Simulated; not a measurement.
# Slab bands of 2 layers of Li on Cu(111), part 2 of 3

Wanted: the bands of 2 layers of Li on Cu(111), and its levels against the vacuum.

Plane-wave DFT, PBE, built-in PAW (the session's first sound run).

So far, work function, upper face (eV): step 2 (relaxation) 4.14.

## Step 3: Bands and layer weights

Projections on the atoms tell how each level spreads over the atomic layers. In a slab this thin or layered, weight on the outer layers doesn't make a level a surface state.

input.yaml

```yaml
crystal:
  lattice:
    - [2.5526554801, 0.0, 0.0]
    - [1.27632774, 2.2106644929, 0.0]
    - [0.0, 0.0, 36.758110246]
  atoms:
    - { symbol: Cu, position: [0.0, 0.0, 0.2445353126] }
    - { symbol: Cu, position: [0.3333333333, 0.3333333333, 0.3012637073] }
    - { symbol: Cu, position: [0.6666666667, 0.6666666667, 0.3582466252] }
    - { symbol: Cu, position: [0.0, 0.0, 0.4149479751] }
    - { symbol: Cu, position: [0.3333333333, 0.3333333333, 0.471649325] }
    - { symbol: Cu, position: [0.6666666667, 0.6666666667, 0.528350675] }
    - { symbol: Cu, position: [0.0, 0.0, 0.5855381414] }
    - { symbol: Cu, position: [0.3333333333, 0.3333333333, 0.6431653874] }
    - { symbol: Li, position: [0.6666666667, 0.6666666667, 0.701502043] }
    - { symbol: Li, position: [0.0, 0.0, 0.7691754145] }
kpoints:
  mp_grid: { grid: [18, 18, 1] }
  band_path:
    path: [[0, 0, 0], [0.5, 0, 0], [0.66666667, 0.33333333, 0], [0, 0, 0]]
    npoints: 24
hamiltonian:
  xc: pbe
scf:
  occupations: { method: fermi_dirac, width: 0.05 }
  convergence: { dr2_threshold: 1.0e-09 }
efield:
  axis: 3
  dipole_correction: true
  ramp_position: 0.97
  ramp_width: 0.06
output:
  fatbands: true
  dos: { projected: true, e_range: [-8, 5] }
  write_potential: true
  write_density: true
  volumetric_format: npy
  elf: true
```

Started as:

```sh
$ dft run input.yaml --threads 4 --pin off --max-ram 12288MiB --backend cpu --events-out ev --progress --plain --runs-dir out
```

Numbers of over 12 decimals in the logs are rounded to 6 here.

What it wrote:

```text
[...]
Crystal: 10 atoms, lattice volume = 207.428 Å³
Basis set: ecut = 420 eV, 4137 PW (Γ)
Bands: 95, of which v1, the nominal top of the filled ones, is band 79 counted from 1 (78 counted from 0)
Symmetry: 6 space group operations
[...]
k-points: 37 of 324 (time reversal used)
[...]
SCF iter   1: F=—  HF=-53409.790285 eV  |F-HF|=—  |Δ(HF+E_count)|=         —  Δρ=5.14e-3  dr2=4.52e0  ethr=1.77e-3  p=0.025 e·Å  D=2.14e-2 V/Å  ΔV_dip=-0.79 eV  dr2_dipole=4.03e0  V_vac-E_F(+/−)=3.79/4.58 eV  ⟨swp⟩=6.9  Hψ=13744  notcnv=0  defer=127
[...]
SCF iter  14: F=-53409.746687 eV  HF=-53409.746687 eV  |F-HF|=4.07e-10  |Δ(HF+E_count)|=   6.42e-9  Δρ=6.92e-7  dr2=7.29e-10  ethr=1.00e-12  p=0.021 e·Å  D=1.85e-2 V/Å  ΔV_dip=-0.68 eV  dr2_dipole=4.94e-12  V_vac-E_F(+/−)=4.10/4.78 eV  ⟨swp⟩=3.9  Hψ=7731  notcnv=0
SCF 1 converged in 14 iterations: F = -53409.746687 eV  dr2 = 7.29e-10
[...]
NSCF: frozen V_eff on 73 k-points
efield: sawtooth ramp at fractional position 0.9700 (kept from the solve that this one continues, or follows in the run), width 0.0600; the density the first Hamiltonian is built on has a dipole p = 0.021 e·Å; the dipole correction subtracts the counter field D = 1.85e-2 V/Å, which shifts the + side's vacuum level by -0.68 eV against the − side's; the planar-averaged density in the ramp window peaks in size at 4.5e-5 e/Å³
[...]
SCF converged after 14 iterations
Free energy (F): -53409.746687 eV
[...]
Internal energy: -53409.725288 eV  (E = F + TS)
E sigma→0 (E₀):  -53409.735988 eV
Entropy (-TS):   -0.021399 eV (-2.140 meV/atom)
Fermi energy:    6.203236 eV
Dipole field:    D = 0.018544 V/Å  (p = 0.021258 e·Å, saw-weighted, corrected)
Work function:   Φ+ = 4.0982 eV   Φ− = 4.7799 eV
[...]
--- Band table (eV; the first three rows and the last of 37) ---
  k-point 0: bands = [... 75 lower, 4.2474, 4.3970, 4.3970, 4.5244, 4.5244, 4.5894, 4.6098, 4.6098, ... 12 higher]
  k-point 1: bands = [... 75 lower, 4.2502, 4.3396, 4.3989, 4.4450, 4.5266, 4.6114, 4.6455, 5.0836, ... 12 higher]
  k-point 2: bands = [... 75 lower, 4.2566, 4.3157, 4.4034, 4.5324, 4.6057, 4.6159, 5.0446, 5.5433, ... 12 higher]
  k-point 36: bands = [... 75 lower, 9.1851, 9.5107, 9.5188, 9.5212, 9.6026, 9.6654, 9.6773, 9.7952, ... 12 higher]
```

The job ended after 58 s (4 threads of Intel Xeon Platinum 8259CL at 2.50GHz (Skylake/Cascade Lake), shared host; peak memory 1.5 GiB; 3.8 min of CPU time).

Numbers from this step:

```yaml
energy_at_zero_smearing: -53409.7360 eV
work_function_upper_face: 4.098 eV
work_function_lower_face: 4.780 eV
dipole_along_the_normal: 0.02126 e·Å
step_between_the_vacuum_levels: -0.6816 eV
```

The density of states has structure finer than the step of the table below, so its rows give means over 0.5 eV, whole bins alone (the curve runs from -8 to 2 eV). Peaks (eV: height): -3.60: 44.4, -3.02: 36.5, -2.85: 39.4, -2.56: 36.1, -2.20: 35.1, -2.04: 34.5, -1.65: 44.6.

Density of states against energy, zero at the Fermi level; means over each step:

```csv
energy (eV),density of states (states/eV a cell)
-7.5,0.917
-7.0,1.06
-6.5,1.40
-6.0,1.73
-5.5,2.55
-5.0,5.70
-4.5,10.3
-4.0,17.2
-3.5,20.5
-3.0,31.7
-2.5,26.6
-2.0,29.9
-1.5,21.6
-1.0,3.65
-0.5,3.56
0.0,3.53
0.5,3.38
1.0,3.15
1.5,2.97
```

Projected DOS per atom over height of the atomic layer and energy from the Fermi level. Layers: Cu Cu Cu Cu Cu Cu Cu Cu Li Li from below.

Ten even steps from '0' (0.00 states/eV) to '9' (4.86 states/eV), each cell a mean:
```
0000000000
0000000000
0000000000
0000000000
0000000000
0000000000
0000000000
5443333200
9777778700
7566666800
9777777700
4566666800
3444444600
2444444300
1222222100
0111111000
0000000000
0000000000
0000000000
0000000000
0000000000
0000000000
```
Columns: height of the atomic layer (Å) from 8.99 to 28.3 (not evenly spaced); rows upwards: energy from the Fermi level (eV) from -7.96 to 1.95.

Shares of the projected weight; 10 atomic layers. The electronic bands at the labelled points (eV, zero at the Fermi level):

```csv
point,band 76,band 77,band 78,band 79,band 80,band 81,band 82,band 83
Γ,-1.96,-1.81,-1.81,-1.68,-1.68,-1.61,-1.59,-1.59
halfway,-1.81,-1.79,-1.65,-1.57,-1.40,-0.76,0.08,0.72
M,-0.22,0.29,0.63,0.82,1.04,1.21,1.35,1.48
halfway,0.98,1.19,1.40,1.60,1.80,2.03,2.31,2.60
K,2.98,3.31,3.32,3.32,3.40,3.46,3.47,3.59
halfway,-1.71,-1.66,-1.62,-1.46,-1.03,-0.33,0.57,1.26
Γ,-1.96,-1.81,-1.81,-1.68,-1.68,-1.61,-1.59,-1.59
```

Of the projections kept (top two layers, bottom two layers, interior), the largest for each band there; the rest of the weight can lie on other orbitals:

```
point        band 76        band 77        band 78        band 79              band 80              band 81                 band 82                 band 83
    Γ  interior 0.76  interior 0.83  interior 0.83  interior 0.80        interior 0.80  top two layers 0.43  bottom two layers 0.67  bottom two layers 0.67
    M  interior 0.76  interior 0.87  interior 0.76  interior 0.64        interior 0.70        interior 0.74           interior 0.78  bottom two layers 0.66
    K  interior 0.70  interior 0.80  interior 0.87  interior 0.99  top two layers 0.87        interior 0.60  bottom two layers 0.52           interior 0.69
    Γ  interior 0.76  interior 0.83  interior 0.83  interior 0.80        interior 0.80  top two layers 0.43  bottom two layers 0.67  bottom two layers 0.67
```

Surface states, by row:

```csv
point,level (eV from the Fermi level),share on the top two layers,share on the bottom two layers
Γ,-2.666,0,0.9365
Γ,-2.666,0,0.9365
Γ,-0.8063,0.7059,0.04752
Γ,-0.5778,0.0187,0.7263
K,-2.751,0,0.9911
K,-2.702,0,0.9877
K,-2.116,1.00e-6,0.9196
M,-1.317,0,0.9965
```

Electrostatic potential energy in the ca plane at fractional y = 0.000, with atoms of Cu and Li within 0.2 Å of it. With pseudopotentials it is smooth inside the atoms' cores, unlike the true potential.

Ten even steps from '0' (-35 eV) to '9' (11 eV), each cell a mean:
```
99999999999600017999999999999973147999999999
88889988889831158988899998899986568999999999
86578986578986689875689988899998889999999999
85358874468998899863479887889999889999999999
85468875478988889864589988889998889999999999
87789987789852368987789988899987678999999999
98899998899710028998999998999974347999999999
99999999999500017999999999999972037899999999
```
Columns run along c (16.0 Å, from fractional 0.45 to 0.89 of the cell; values clipped at the 3rd and 97th percentile), rows up along a (2.6 Å). Atoms in or near the plane, at fractional coordinates: Cu at (0.59, 0.00), Li at (0.77, 0.00).

Valence density in the ca plane at fractional y = 0.000, with atoms of Cu and Li within 0.2 Å of it. It is the smooth field of the valence electrons, not physical close to the nuclei.

Ten steps, logarithmic in the rise over the least value, from '0' (0 e/Å³) to '9' (46 e/Å³), each cell a mean:
```
00000000000158841000000000000003530000000000
01110001110135521011100000000001200000000000
11211012210011110012110000000000000000000000
12221112210001000122210000000000000000000000
12211012210011100112210000000000000000000000
11110011110123310011100000000000000000000000
00100000100157741001000000000002420000000000
00000000000269951000000000000004640000000000
```
Columns run along c (16.0 Å, from fractional 0.45 to 0.89 of the cell), rows up along a (2.6 Å). Atoms in or near the plane, at fractional coordinates: Cu at (0.59, 0.00), Li at (0.77, 0.00).

ELF in the ca plane at fractional y = 0.000, with atoms of Cu and Li within 0.2 Å of it. It is the smooth field of the valence electrons, not physical close to the nuclei.

Values in units of 1e-1, 5 rows by 16 columns, each cell a mean:
```
2.4 2.2 2.2 2.4 3.0 3.4 2.3 2.5 4.0 3.3 4.5 4.3 2.1 3.6 1.6 0.2
1.8 1.9 1.8 1.9 1.9 1.9 1.9 1.8 2.6 0.8 5.5 2.1 2.9 5.0 1.8 0.2
1.8 1.9 1.8 1.8 2.2 2.2 1.8 1.9 2.1 0.4 5.7 4.9 5.4 5.5 1.9 0.2
1.9 2.0 1.9 2.0 2.0 2.1 2.0 2.0 3.1 1.5 5.2 1.6 1.7 4.4 1.7 0.2
2.7 2.4 2.4 2.6 3.8 4.4 2.5 2.9 4.3 4.2 4.2 6.0 2.9 3.2 1.5 0.2
```
Columns run along c (16.0 Å, from fractional 0.45 to 0.89 of the cell), rows up along a (2.6 Å). Atoms in or near the plane, at fractional coordinates: Cu at (0.59, 0.00), Li at (0.77, 0.00).

The work function of the upper face is 4.10 eV.

## Step 4: With spin-orbit coupling

This step: plane-wave DFT, PBE, fully relativistic PAW with spin-orbit coupling.

Heavy atoms split their bands by spin-orbit coupling, so the bands are run again with fully relativistic files.

input.yaml, the sections that differ from step 3:

```yaml
hamiltonian:
  xc: pbe
  pseudopotentials: { kind: paw_fr }
magnetization:
  noncollinear: true
  spin_orbit: true
scf:
  occupations: { method: fermi_dirac, width: 0.05 }
  convergence: { dr2_threshold: 1.0e-08 }
output:
  fatbands: true
  write_potential: true
  write_density: true
  volumetric_format: npy
kpoints:
  mp_grid: { grid: [18, 18, 1] }
  band_path:
    path: [[0, 0, 0], [0.5, 0, 0], [0.66666667, 0.33333333, 0], [0, 0, 0]]
    npoints: 14
# crystal, efield: as in step 3
```

What it wrote:

```text
[...]
non-collinear run that drives no moment, with spin-orbit: no starting moment large enough to seed its density (crystal.atoms[].spin), no starting occupations that ask for one, no magnetisation constraint and no magnetic field, so the semilocal B_xc is pinned to zero
Crystal: 10 atoms, lattice volume = 207.428 Å³
Basis set: ecut = 420 eV, 4137 PW (Γ)
Bands: 190, of which v1, the nominal top of the filled ones, is band 158 counted from 1 (157 counted from 0)
Symmetry: 6 space group operations + 6 with time reversal
[...]
k-points: 37 of 324 (time reversal used)
Projection manifold: j_resolved (fully-relativistic pseudo-atomic orbitals)
[...]
SCF iter   1: F=—  HF=-53424.823420 eV  |F-HF|=—  |Δ(HF+E_count)|=         —  Δρ=2.28e-1  dr2=5.01e2  dr2_m=0.00e0 (ungated)  ethr=3.10e-3  |M|=0.00e0 ∫|m|=0.00e0 μB  |m|>n=0.0e0 m-floor=0.0e0 τ_xc=0.0e0  β_m=1.00  p=0.000 e·Å  D=5.30e-7 V/Å  ΔV_dip=-0.00 eV  dr2_dipole=3.49e2  V_vac-E_F(+/−)=4.93/4.93 eV  ⟨swp⟩=10.5  Hψ=41283  notcnv=0  defer=406
[...]
spin=Noncollinear: LDOS preconditioning applied to the charge; magnetization (m_x, m_y, m_z) channels mix plain (no charge-response kernel on spin).
SCF iter   2: F=—  HF=-53468.173928 eV  |F-HF|=—  |Δ(HF+E_count)|=    4.34e1  Δρ=3.55e-1  dr2=4.45e2  dr2_m=0.00e0 (ungated)  ethr=3.10e-3  |M|=0.00e0 ∫|m|=0.00e0 μB  |m|>n=0.0e0 m-floor=0.0e0 τ_xc=0.0e0  β_m=0.30  p=0.044 e·Å  D=3.81e-2 V/Å  ΔV_dip=-1.40 eV  dr2_dipole=2.19e2  V_vac-E_F(+/−)=1.72/3.12 eV  ⟨swp⟩=3.9  Hψ=20443  notcnv=0  defer=730
[...]
SCF iter  19: F=-53412.683626 eV  HF=-53412.683626 eV  |F-HF|=1.26e-8  |Δ(HF+E_count)|=   1.98e-8  Δρ=1.18e-6  dr2=4.71e-9  dr2_m=0.00e0 (ungated)  ethr=6.33e-12  |M|=0.00e0 ∫|m|=0.00e0 μB  |m|>n=0.0e0 m-floor=0.0e0 τ_xc=0.0e0  p=0.021 e·Å  D=1.85e-2 V/Å  ΔV_dip=-0.68 eV  dr2_dipole=4.15e-12  V_vac-E_F(+/−)=4.10/4.78 eV  ⟨swp⟩=13.3  Hψ=27799  notcnv=0
SCF 1 converged in 19 iterations: F = -53412.683626 eV  dr2 = 4.71e-9
[...]
SCF converged after 19 iterations
Magnetization: |M| = 0.0000 μB,  M = (+0.0000, +0.0000, +0.0000) μB
Absolute magnetization: 0.0000 μB (∫|m|)
  site 0: m = (+0.0000, +0.0000, +0.0000) μB, |m| = 0.0000 μB  (R = 1.05 Å)
  site 1: m = (+0.0000, +0.0000, +0.0000) μB, |m| = 0.0000 μB  (R = 1.05 Å)
  site 2: m = (+0.0000, +0.0000, +0.0000) μB, |m| = 0.0000 μB  (R = 1.05 Å)
  site 3: m = (+0.0000, +0.0000, +0.0000) μB, |m| = 0.0000 μB  (R = 1.05 Å)
  site 4: m = (+0.0000, +0.0000, +0.0000) μB, |m| = 0.0000 μB  (R = 1.05 Å)
  site 5: m = (+0.0000, +0.0000, +0.0000) μB, |m| = 0.0000 μB  (R = 1.05 Å)
  site 6: m = (+0.0000, +0.0000, +0.0000) μB, |m| = 0.0000 μB  (R = 1.05 Å)
  site 7: m = (+0.0000, +0.0000, +0.0000) μB, |m| = 0.0000 μB  (R = 1.05 Å)
  site 8: m = (+0.0000, +0.0000, +0.0000) μB, |m| = 0.0000 μB  (R = 1.05 Å)
  site 9: m = (+0.0000, +0.0000, +0.0000) μB, |m| = 0.0000 μB  (R = 1.05 Å)
Free energy (F): -53412.683626 eV
[...]
Internal energy: -53412.662186 eV  (E = F + TS)
E sigma→0 (E₀):  -53412.672906 eV
Entropy (-TS):   -0.021439 eV (-2.144 meV/atom)
Fermi energy:    6.204786 eV
Dipole field:    D = 0.018546 V/Å  (p = 0.021260 e·Å, saw-weighted, corrected)
Work function:   Φ+ = 4.0985 eV   Φ− = 4.7802 eV
[...]
--- Band table (eV; the first three rows and the last of 37) ---
  k-point 0: bands = [... 154 lower, 4.4602, 4.4602, 4.4789, 4.4789, 4.5282, 4.5282, 4.5837, 4.5837, ... 28 higher]
  k-point 1: bands = [... 154 lower, 4.4071, 4.4142, 4.4164, 4.4715, 4.5345, 4.5361, 4.6168, 4.6201, ... 28 higher]
  k-point 2: bands = [... 154 lower, 4.4146, 4.4162, 4.5295, 4.5344, 4.6034, 4.6146, 4.6303, 4.6431, ... 28 higher]
  k-point 36: bands = [... 154 lower, 9.5173, 9.5175, 9.5198, 9.5198, 9.6036, 9.6039, 9.6636, 9.6637, ... 28 higher]
```

Wall time 6.6 min (4 threads); peak memory 4.8 GiB.

Numbers from this step:

```
energy at zero smearing        : -53412.6729 eV
work function, upper face      : 4.099 eV
step between the vacuum levels : -0.6817 eV
```

Shares of the projected weight; 10 atomic layers. Electronic bands along the path, in eV, zero at the Fermi level:

```csv
point,band 155,band 156,band 157,band 158,band 159,band 160,band 161,band 162
Γ,-1.74,-1.74,-1.73,-1.73,-1.68,-1.68,-1.62,-1.62
halfway,-1.65,-1.65,-1.57,-1.56,-1.39,-1.39,-0.75,-0.75
M,0.62,0.62,0.82,0.82,1.03,1.03,1.21,1.21
halfway,1.40,1.40,1.60,1.60,1.80,1.80,2.03,2.03
K,3.31,3.31,3.31,3.32,3.40,3.40,3.46,3.46
halfway,-1.62,-1.60,-1.45,-1.45,-1.03,-1.02,-0.33,-0.32
Γ,-1.74,-1.74,-1.73,-1.73,-1.68,-1.68,-1.62,-1.62
```

Of the projections kept (top two layers, bottom two layers, interior), the largest for each band there; the rest of the weight can lie on other orbitals:

```csv
point,band 155,band 156,band 157,band 158,band 159,band 160,band 161,band 162
Γ,interior 0.84,interior 0.84,interior 0.78,interior 0.78,bottom two layers 0.56,bottom two layers 0.56,interior 0.82,interior 0.82
M,interior 0.77,interior 0.77,interior 0.64,interior 0.64,interior 0.70,interior 0.70,interior 0.74,interior 0.74
K,interior 0.87,interior 0.88,interior 0.99,interior 0.99,top two layers 0.87,top two layers 0.87,interior 0.60,interior 0.60
Γ,interior 0.84,interior 0.84,interior 0.78,interior 0.78,bottom two layers 0.56,bottom two layers 0.56,interior 0.82,interior 0.82
```

Surface states, by row:

```csv
point,level (eV from the Fermi level),share on the top two layers,share on the bottom two layers
Γ,-2.783,0,0.964
Γ,-2.783,0,0.964
Γ,-2.574,7.00e-6,0.9026
Γ,-2.574,7.00e-6,0.9026
Γ,-0.8063,0.7058,0.04745
Γ,-0.8063,0.7058,0.04745
K,-2.866,0,0.9741
K,-2.712,0,0.9916
K,-2.705,0,0.9994
K,-2.645,0,0.9737
K,-2.145,1.00e-6,0.9002
K,-2.085,0,0.9472
M,-1.306,1.80e-5,0.9772
M,-1.306,1.80e-5,0.9772
```

The work function of the upper face is 4.10 eV.

## Step 5: Close to the zone centre

A Rashba splitting shows at small k, so a short path out of the zone centre is sampled finely.

input.yaml: that of step 4 with these lines changed.

```diff
@@ -37,4 +37,2 @@
   mp_grid: { grid: [18, 18, 1] }
-  band_path:
-    path: [[0, 0, 0], [0.5, 0, 0], [0.66666667, 0.33333333, 0], [0, 0, 0]]
-    npoints: 14
+  band_path: { path: [[0, 0, 0], [0.1056, 0, 0]], npoints: 30 }
```

What it wrote:

```text
[...]
Crystal: 10 atoms, lattice volume = 207.428 Å³
Basis set: ecut = 420 eV, 4137 PW (Γ)
Bands: 190, of which v1, the nominal top of the filled ones, is band 158 counted from 1 (157 counted from 0)
Symmetry: 6 space group operations + 6 with time reversal
[...]
k-points: 37 of 324 (time reversal used)
Projection manifold: j_resolved (fully-relativistic pseudo-atomic orbitals)
[...]
SCF iter   1: F=—  HF=-53424.823420 eV  |F-HF|=—  |Δ(HF+E_count)|=         —  Δρ=2.28e-1  dr2=5.01e2  dr2_m=0.00e0 (ungated)  ethr=3.10e-3  |M|=0.00e0 ∫|m|=0.00e0 μB  |m|>n=0.0e0 m-floor=0.0e0 τ_xc=0.0e0  β_m=1.00  p=0.000 e·Å  D=5.30e-7 V/Å  ΔV_dip=-0.00 eV  dr2_dipole=3.49e2  V_vac-E_F(+/−)=4.93/4.93 eV  ⟨swp⟩=10.5  Hψ=41283  notcnv=0  defer=406
[...]
SCF iter  19: F=-53412.683626 eV  HF=-53412.683626 eV  |F-HF|=1.26e-8  |Δ(HF+E_count)|=   1.98e-8  Δρ=1.18e-6  dr2=4.71e-9  dr2_m=0.00e0 (ungated)  ethr=6.33e-12  |M|=0.00e0 ∫|m|=0.00e0 μB  |m|>n=0.0e0 m-floor=0.0e0 τ_xc=0.0e0  p=0.021 e·Å  D=1.85e-2 V/Å  ΔV_dip=-0.68 eV  dr2_dipole=4.15e-12  V_vac-E_F(+/−)=4.10/4.78 eV  ⟨swp⟩=13.3  Hψ=27799  notcnv=0
SCF 1 converged in 19 iterations: F = -53412.683626 eV  dr2 = 4.71e-9
[...]
SCF converged after 19 iterations
Magnetization: |M| = 0.0000 μB,  M = (+0.0000, +0.0000, +0.0000) μB
Absolute magnetization: 0.0000 μB (∫|m|)
  site 0: m = (+0.0000, +0.0000, +0.0000) μB, |m| = 0.0000 μB  (R = 1.05 Å)
  site 1: m = (+0.0000, +0.0000, +0.0000) μB, |m| = 0.0000 μB  (R = 1.05 Å)
  site 2: m = (+0.0000, +0.0000, +0.0000) μB, |m| = 0.0000 μB  (R = 1.05 Å)
  site 3: m = (+0.0000, +0.0000, +0.0000) μB, |m| = 0.0000 μB  (R = 1.05 Å)
  site 4: m = (+0.0000, +0.0000, +0.0000) μB, |m| = 0.0000 μB  (R = 1.05 Å)
  site 5: m = (+0.0000, +0.0000, +0.0000) μB, |m| = 0.0000 μB  (R = 1.05 Å)
  site 6: m = (+0.0000, +0.0000, +0.0000) μB, |m| = 0.0000 μB  (R = 1.05 Å)
  site 7: m = (+0.0000, +0.0000, +0.0000) μB, |m| = 0.0000 μB  (R = 1.05 Å)
  site 8: m = (+0.0000, +0.0000, +0.0000) μB, |m| = 0.0000 μB  (R = 1.05 Å)
  site 9: m = (+0.0000, +0.0000, +0.0000) μB, |m| = 0.0000 μB  (R = 1.05 Å)
Free energy (F): -53412.683626 eV
[...]
Internal energy: -53412.662186 eV  (E = F + TS)
E sigma→0 (E₀):  -53412.672906 eV
Entropy (-TS):   -0.021439 eV (-2.144 meV/atom)
Fermi energy:    6.204786 eV
Dipole field:    D = 0.018546 V/Å  (p = 0.021260 e·Å, saw-weighted, corrected)
Work function:   Φ+ = 4.0985 eV   Φ− = 4.7802 eV
[...]
--- Band table (eV; the first three rows and the last of 37) ---
  k-point 0: bands = [... 154 lower, 4.4602, 4.4602, 4.4789, 4.4789, 4.5282, 4.5282, 4.5837, 4.5837, ... 28 higher]
  k-point 1: bands = [... 154 lower, 4.4071, 4.4142, 4.4164, 4.4715, 4.5345, 4.5361, 4.6168, 4.6201, ... 28 higher]
  k-point 2: bands = [... 154 lower, 4.4146, 4.4162, 4.5295, 4.5344, 4.6034, 4.6146, 4.6303, 4.6431, ... 28 higher]
  k-point 36: bands = [... 154 lower, 9.5173, 9.5175, 9.5198, 9.5198, 9.6036, 9.6039, 9.6636, 9.6637, ... 28 higher]
```

The job ended after 5.9 min (4 threads; peak memory 4.8 GiB).

Shares of the projected weight; 10 atomic layers. The electronic bands at the labelled points (eV, zero at the Fermi level):

```
  point  band 167  band 168  band 169  band 170
      Γ     -0.81     -0.81     -0.58     -0.58
halfway     -0.69     -0.68     -0.32     -0.30
    end     -0.29     -0.29      0.27      0.30
```

Of the projections kept (top two layers, bottom two layers, interior), the largest for each band there; the rest of the weight can lie on other orbitals:

```csv
point,band 167,band 168,band 169,band 170
Γ,top two layers 0.71,top two layers 0.71,bottom two layers 0.73,bottom two layers 0.73
end,interior 0.60,interior 0.61,bottom two layers 0.55,bottom two layers 0.56
```

Surface states, by row:

```
point  level (eV from the Fermi level)  share on the top two layers  share on the bottom two layers
  end                           -2.524                      0.01689                          0.7241
  end                           -2.522                     0.003279                          0.8314
    Γ                           -2.783                            0                           0.964
    Γ                           -2.783                            0                           0.964
    Γ                           -2.574                      7.00e-6                          0.9026
    Γ                           -2.574                      7.00e-6                          0.9026
    Γ                          -0.8063                       0.7058                         0.04745
    Γ                          -0.8063                       0.7058                         0.04745
```

The levels on this short path go into the next step.

(Part 2 of 3 ends here.)

[Logs are printed without paths, hosts, clocks, repeated set-up lines and the standing remarks that a program may print on its own settings, such as how far it seeks lower states.]

[Hosts, paths, dates, database ids (printed as entryN), source tags and the programs' standing remarks are cut or masked in the printed files.]

[Maps of the electrostatic potential energy from the program leave out the sawtooth potential of an applied field or a dipole correction, so their vacuum need not be flat; planar profiles and work functions include it.]

[The density of states shown here was stored with 400 of the rows of the run's finer table, so its peaks can read low, often by over a quarter, or be missed, and its means over a window can be off by a tenth or more.]
